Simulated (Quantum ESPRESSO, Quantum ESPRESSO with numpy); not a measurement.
# Carriers in CdF2 (invented, CdI2 type), part 2 of 2

Wanted: the gap, valleys, effective masses and constant-relaxation-time transport of CdF2 (invented, CdI2 type).

Quantum ESPRESSO 7.5; DFT PBE, scalar-relativistic, plane waves, GBRV ultrasoft pseudopotentials.

So far. Step 6 (Bands along a path): On this path the gap is indirect, 3.25 eV, with the valence top at A and the conduction bottom at Γ. The least direct gap is 3.31 eV. Step 7 (Effective masses): The refined gap is 3.255 eV, within a few meV of the value on the ground-state mesh.

## 8. Transport from the interpolated bands

The bands are interpolated by star functions and summed on a fine mesh. With rigid bands and one relaxation time τ, the Seebeck coefficient is free of τ and the conductivities scale with it.

This step: DFT PBE, scalar-relativistic, plane waves, GBRV ultrasoft pseudopotentials (Quantum ESPRESSO with numpy post-processing).

This step gave:

```
hole density-of-states mass at 300 K     : 18.1 m_e, all valleys
electron density-of-states mass at 300 K : 0.527 m_e, all valleys; rough where light
gap used                                 : 3.255 eV
```

Rigid bands, constant relaxation time; rows that the mesh does not resolve are left out; y agrees with x. Transport, by row, the first 40 of 48 rows:

| T (K) | doping (cm^-3, + holes) | mu - E_VBM (eV) | S x (uV/K) | S z (uV/K) | sigma/tau x (1/(Ω m s)) | sigma/tau z (1/(Ω m s)) | kappa_e/tau x (W/(m K s)) | kappa_e/tau z (W/(m K s)) | S² sigma/tau x (W/(m K² s)) | S² sigma/tau z (W/(m K² s)) | R_H, B along z (cm³/C) | Lorenz number (1e-8 V²/K²) | conductivity mass (m_e) | minority/majority carriers | mean S with tau ~ 1/DOS (uV/K) |
| --- | --- | --- | --- | --- | --- | --- | --- | --- | --- | --- | --- | --- | --- | --- | --- |
| 300 | -1.00e21 | 3.878 | -17.7 | -16 | 4.97e19 | 3.30e19 | 3.63e14 | 2.40e14 | 1.56e10 | 8.47e9 | -0.00625 | 2.43 | 0.639 | 1.40e-65 | -8 |
| 300 | -3.00e20 | 3.55 | -36.7 | -35.5 | 1.64e19 | 1.15e19 | 1.17e14 | 8.19e13 | 2.20e10 | 1.45e10 | -0.0208 | 2.38 | 0.574 | 1.50e-59 | -21 |
| 300 | -1.00e20 | 3.397 | -72.3 | -71.2 | 5.68e18 | 4.08e18 | 3.83e13 | 2.74e13 | 2.97e10 | 2.07e10 | -0.0625 | 2.25 | 0.547 | 1.70e-56 | -46.9 |
| 300 | -3.00e19 | 3.311 | -139.1 | -137.8 | 1.74e18 | 1.27e18 | 1.07e13 | 7.70e12 | 3.37e10 | 2.41e10 | -0.208 | 2.04 | 0.534 | 1.50e-54 | -100.8 |
| 300 | -1.00e19 | 3.265 | -219.8 | -219.2 | 5.86e17 | 4.27e17 | 3.38e12 | 2.43e12 | 2.83e10 | 2.05e10 | -0.623 | 1.92 | 0.529 | 2.70e-53 | -177.9 |
| 300 | -3.00e18 | 3.228 | -318.2 | -317.7 | 1.76e17 | 1.28e17 | 9.90e11 | 7.13e11 | 1.78e10 | 1.30e10 | -2.07 | 1.87 | 0.527 | 3.90e-52 | -274.7 |
| 300 | -1.00e18 | 3.197 | -411.2 | -410.8 | 5.88e16 | 4.28e16 | 3.28e11 | 2.36e11 | 9.94e9 | 7.23e9 | -6.22 | 1.85 | 0.527 | 3.70e-51 | -367.2 |
| 300 | -1.00e17 | 3.137 | -608.9 | -608.5 | 5.88e15 | 4.29e15 | 3.26e10 | 2.35e10 | 2.18e9 | 1.59e9 | -62.2 | 1.84 | 0.527 | 3.80e-49 | -564.6 |
| 300 | 1.00e17 | 0.2551 | 1051 | 1058 | 8.25e14 | 1.65e14 | 3.18e9 | 8.02e8 | 9.12e8 | 1.85e8 | 50.9 | 1.31 | 4.66 | 3.90e-49 | 994.2 |
| 300 | 1.00e18 | 0.1956 | 852.6 | 859.8 | 8.25e15 | 1.65e15 | 3.18e10 | 8.02e9 | 6.00e9 | 1.22e9 | 5.09 | 1.31 | 4.66 | 3.90e-51 | 795.8 |
| 300 | 3.00e18 | 0.1672 | 757.9 | 765.2 | 2.48e16 | 4.95e15 | 9.54e10 | 2.41e10 | 1.42e10 | 2.90e9 | 1.7 | 1.31 | 4.66 | 4.30e-52 | 701.1 |
| 300 | 1.00e19 | 0.1361 | 654.2 | 661.5 | 8.25e16 | 1.65e16 | 3.18e11 | 8.02e10 | 3.53e10 | 7.22e9 | 0.509 | 1.32 | 4.66 | 3.90e-53 | 597.4 |
| 300 | 3.00e19 | 0.1076 | 559.6 | 566.9 | 2.47e17 | 4.94e16 | 9.53e11 | 2.40e11 | 7.74e10 | 1.59e10 | 0.17 | 1.32 | 4.66 | 4.30e-54 | 502.9 |
| 300 | 1.00e20 | 0.0762 | 456.1 | 463.6 | 8.21e17 | 1.64e17 | 3.17e12 | 8.00e11 | 1.71e11 | 3.53e10 | 0.051 | 1.32 | 4.68 | 3.80e-55 | 399.8 |
| 300 | 3.00e20 | 0.0471 | 362.3 | 370.2 | 2.44e18 | 4.88e17 | 9.44e12 | 2.39e12 | 3.20e11 | 6.69e10 | 0.017 | 1.32 | 4.72 | 4.10e-56 | 306.7 |
| 300 | 1.00e21 | 0.0137 | 261.4 | 270.5 | 7.87e18 | 1.57e18 | 3.07e13 | 7.84e12 | 5.38e11 | 1.15e11 | 0.00518 | 1.33 | 4.88 | 3.40e-57 | 208.7 |
| 600 | -1.00e21 | 3.874 | -34.9 | -31.9 | 4.95e19 | 3.28e19 | 7.10e14 | 4.66e14 | 6.04e10 | 3.34e10 | -0.00624 | 2.38 | 0.641 | 1.80e-32 | -16.3 |
| 600 | -3.00e20 | 3.542 | -71.5 | -69.4 | 1.62e19 | 1.14e19 | 2.20e14 | 1.52e14 | 8.30e10 | 5.47e10 | -0.0208 | 2.25 | 0.579 | 3.80e-29 | -44 |
| 600 | -1.00e20 | 3.382 | -130.1 | -128.1 | 5.61e18 | 4.00e18 | 6.96e13 | 4.91e13 | 9.50e10 | 6.57e10 | -0.0625 | 2.06 | 0.555 | 2.50e-27 | -92.7 |
| 600 | -3.00e19 | 3.278 | -216.7 | -214.8 | 1.71e18 | 1.23e18 | 1.98e13 | 1.41e13 | 8.03e10 | 5.68e10 | -0.208 | 1.92 | 0.545 | 6.30e-26 | -171.5 |
| 600 | -1.00e19 | 3.209 | -305.8 | -304 | 5.74e17 | 4.14e17 | 6.46e12 | 4.59e12 | 5.36e10 | 3.82e10 | -0.624 | 1.87 | 0.542 | 7.20e-25 | -258.1 |
| 600 | -3.00e18 | 3.142 | -407.5 | -405.7 | 1.72e17 | 1.24e17 | 1.92e12 | 1.36e12 | 2.86e10 | 2.05e10 | -2.08 | 1.85 | 0.54 | 8.70e-24 | -358.9 |
| 600 | -1.00e18 | 3.084 | -501.6 | -499.8 | 5.75e16 | 4.15e16 | 6.39e11 | 4.54e11 | 1.45e10 | 1.04e10 | -6.24 | 1.84 | 0.54 | 8.00e-23 | -452.8 |
| 600 | -1.00e17 | 2.964 | -699.8 | -698 | 5.75e15 | 4.15e15 | 6.38e10 | 4.53e10 | 2.82e9 | 2.02e9 | -62.4 | 1.84 | 0.54 | 8.10e-21 | -650.8 |
| 600 | 1.00e17 | 0.5725 | 1116 | 1151 | 5.33e14 | 1.26e14 | 3.03e9 | 1.19e9 | 6.64e8 | 1.66e8 | 71 | 1.01 | 7.1 | 8.10e-21 | - |
| 600 | 1.00e18 | 0.4534 | 917.8 | 952.3 | 5.33e15 | 1.26e15 | 3.03e10 | 1.19e10 | 4.49e9 | 1.14e9 | 7.1 | 1.01 | 7.1 | 8.10e-23 | 915.7 |
| 600 | 3.00e18 | 0.3966 | 823.1 | 857.7 | 1.60e16 | 3.76e15 | 9.08e10 | 3.58e10 | 1.08e10 | 2.77e9 | 2.37 | 1.01 | 7.1 | 9.00e-24 | 821 |
| 600 | 1.00e19 | 0.3343 | 719.4 | 753.9 | 5.33e16 | 1.26e16 | 3.03e11 | 1.19e11 | 2.76e10 | 7.13e9 | 0.71 | 1.01 | 7.1 | 8.10e-25 | 717.3 |
| 600 | 3.00e19 | 0.2775 | 624.7 | 659.3 | 1.60e17 | 3.76e16 | 9.07e11 | 3.58e11 | 6.23e10 | 1.64e10 | 0.237 | 1.01 | 7.1 | 9.00e-26 | 622.7 |
| 600 | 1.00e20 | 0.2151 | 521 | 555.6 | 5.32e17 | 1.25e17 | 3.02e12 | 1.19e12 | 1.44e11 | 3.87e10 | 0.0711 | 1.02 | 7.11 | 8.10e-27 | 519.3 |
| 600 | 3.00e20 | 0.1578 | 426.4 | 461.3 | 1.59e18 | 3.75e17 | 9.06e12 | 3.58e12 | 2.88e11 | 7.98e10 | 0.0238 | 1.02 | 7.15 | 8.90e-28 | 425.4 |
| 600 | 1.00e21 | 0.0938 | 322.9 | 358.7 | 5.20e18 | 1.24e18 | 3.01e13 | 1.19e13 | 5.42e11 | 1.59e11 | 0.00723 | 1.03 | 7.27 | 7.80e-29 | 324.5 |
| 900 | -1.00e21 | 3.867 | -52.1 | -47.4 | 4.93e19 | 3.25e19 | 1.03e15 | 6.66e14 | 1.34e11 | 7.28e10 | -0.00625 | 2.32 | 0.645 | 2.50e-21 | -25 |
| 900 | -3.00e20 | 3.529 | -102.7 | -99.5 | 1.61e19 | 1.12e19 | 3.10e14 | 2.11e14 | 1.69e11 | 1.11e11 | -0.0208 | 2.13 | 0.586 | 6.50e-19 | -66.5 |
| 900 | -1.00e20 | 3.355 | -173.3 | -170.4 | 5.53e18 | 3.91e18 | 9.87e13 | 6.83e13 | 1.66e11 | 1.14e11 | -0.0625 | 1.97 | 0.565 | 1.80e-17 | -129.7 |
| 900 | -3.00e19 | 3.228 | -266.8 | -264.1 | 1.68e18 | 1.20e18 | 2.87e13 | 1.99e13 | 1.20e11 | 8.35e10 | -0.208 | 1.88 | 0.556 | 3.10e-16 | -218.5 |
| 900 | -1.00e19 | 3.132 | -358.3 | -355.7 | 5.62e17 | 4.02e17 | 9.44e12 | 6.58e12 | 7.22e10 | 5.08e10 | -0.625 | 1.85 | 0.554 | 3.20e-15 | -308.5 |
| 900 | -3.00e18 | 3.035 | -461 | -458.3 | 1.69e17 | 1.21e17 | 2.82e12 | 1.96e12 | 3.59e10 | 2.54e10 | -2.08 | 1.84 | 0.553 | 3.80e-14 | -410.5 |
| 900 | -1.00e18 | 2.949 | -555.3 | -552.6 | 5.63e16 | 4.03e16 | 9.39e11 | 6.54e11 | 1.74e10 | 1.23e10 | -6.25 | 1.84 | 0.553 | 3.40e-13 | -504.7 |
| 900 | -1.00e17 | 2.77 | -753.6 | -750.9 | 5.64e15 | 4.03e15 | 9.38e10 | 6.54e10 | 3.20e9 | 2.27e9 | -62.5 | 1.84 | 0.553 | 3.40e-11 | -702.9 |

Mean of the diagonal. Seebeck coefficient against p-type doping:

| p-type doping (cm^-3) | 300 K (μV/K) | 600 K (μV/K) | 900 K (μV/K) |
| --- | --- | --- | --- |
| 1.0e17 | 1053 | 1128 | 1160 |
| 1.0e18 | 855 | 929 | 962 |
| 3.0e18 | 760 | 835 | 867 |
| 1.0e19 | 657 | 731 | 763 |
| 3.0e19 | 562 | 636 | 669 |
| 1.0e20 | 459 | 532 | 565 |
| 3.0e20 | 365 | 438 | 470 |
| 1.0e21 | 264 | 335 | 366 |

The density of states has structure finer than the step of the table below, so its rows give means over 0.2 eV, whole bins alone (the curve runs from -1.5 to 4.74 eV). Peaks (eV: height): -1.22: 6.59, -0.34: 9.69, -0.10: 17.9.

Table of density of states by energy, zero at the valence-band maximum; means over each step:

energy (eV), density of states (states/eV/cell) and a bar:
```
     -1.4        3.7 ###############
     -1.2        4.9 ###################
     -1.0        3.4 ##############
     -0.8        2.6 ##########
     -0.6        2.2 #########
     -0.4        6.9 ############################
     -0.2        7.5 ##############################
      0.0        4.1 ################
      0.2        0.0 
      0.4        0.0 
      0.6        0.0 
      0.8        0.0 
      1.0        0.0 
      1.2        0.0 
      1.4        0.0 
      1.6        0.0 
      1.8        0.0 
      2.0        0.0 
      2.2        0.0 
      2.4        0.0 
      2.6        0.0 
      2.8        0.0 
      3.0        0.0 
      3.2        0.0 
      3.4        0.1 
      3.6        0.1 
      3.8        0.1 
      4.0        0.2 #
      4.2        0.2 #
      4.4        0.2 #
      4.6        0.3 #
```

Settings: bands on 18×18×10 points, 1877 star functions (5 a point), sums on 90×90×60; no shift of the gap.

The thermal density-of-states mass of electrons, 0.53 mₑ, agrees with 0.52 mₑ from the curvature and the valley count.

## 9. Results

* gap: 3.255 eV, indirect
* valence-band maximum: A
* conduction-band minimum: Γ
* electron masses (mₑ): 0.471, 0.471, 0.642
* hole masses along [100], from the top branch down (mₑ): 4.44, 0.989
* hole masses along [001], from the top branch down (mₑ): 12.4, 12.4
* Seebeck coefficient at 300 K, n-type 1e19 cm⁻³ (x, y, z): -220, -220, -219 µV/K
* Seebeck coefficient at 300 K, p-type 1e19 cm⁻³ (x, y, z): 654, 654, 662 µV/K

CdF2 (invented, CdI2 type) has an indirect gap of 3.25 eV at this level, from A to Γ, with conductivity masses of 0.52 mₑ (from the curvature) for electrons and 4.7 mₑ (thermal average) for holes. The valence top is 2-fold degenerate, so holes have several branches whose masses depend on direction. At 1e20 cm⁻³ and 300 K the power factor over τ is larger for holes, by a factor of 4.7; equal relaxation times are assumed, which favours heavy bands. Between 1e17 and 1e18 cm⁻³ the Seebeck coefficient of holes falls by 198 µV/K, the (k/e) ln 10 = 198 µV/K a decade of a non-degenerate gas. At 300 K and 1e18 cm⁻³ the holes give a Lorenz number of 1.31e-8 V²/K², against 1.86e-8 for one parabolic band: bands that are flat along one direction or narrow against kT pull it down (1.49e-8 in two dimensions). Holes this heavy tend to trap themselves as small polarons, for which band transport fails. Holes in wide-gap halides tend to trap themselves and hop, and such crystals are hard to dope, so the p-type rows are formal. Semilocal functionals usually give gaps that are too small, and light masses that are too light along with them. Spin–orbit coupling is left out, which can shift and split bands of the heavier elements. The structure was built on a prototype and is not known to exist; its stability against other structures was not tested.

Wall times in the study that this comes from, which may hold more runs than are used here (Quantum ESPRESSO's pw.x, PBE, CdF2, 3 atoms, cutoff 45 Ry), all on 4 MPI ranks of Arm Neoverse V2, shared host:

| run | k-mesh | dense mesh | runs | wall time |
| --- | --- | --- | --- | --- |
| SCF | 6×6×4 | – | 1 | 2.8 s |
| cell relaxation | 9×9×4 | – | 1 | 73 s |
| SCF | 9×9×4 | – | 1 | 6.2 s |
| states at fixed density | 18×18×10 | 18×18×10 | 1 | 34 s |
| bands at fixed density | – | – | 2 | 8.3 to 16 s each |

Each time is that of one step. Some steps read the files of earlier runs, which need not all be listed here.

[Launcher and loader lines and one remark on files are left out of these logs.]

[Logs are printed without paths, hosts, clocks, repeated set-up lines and the standing remarks that a program may print on its own settings, such as how far it seeks lower states.]

[Hosts, paths, dates, database ids (printed as entryN), source tags and the programs' standing remarks are cut or masked in the printed files.]
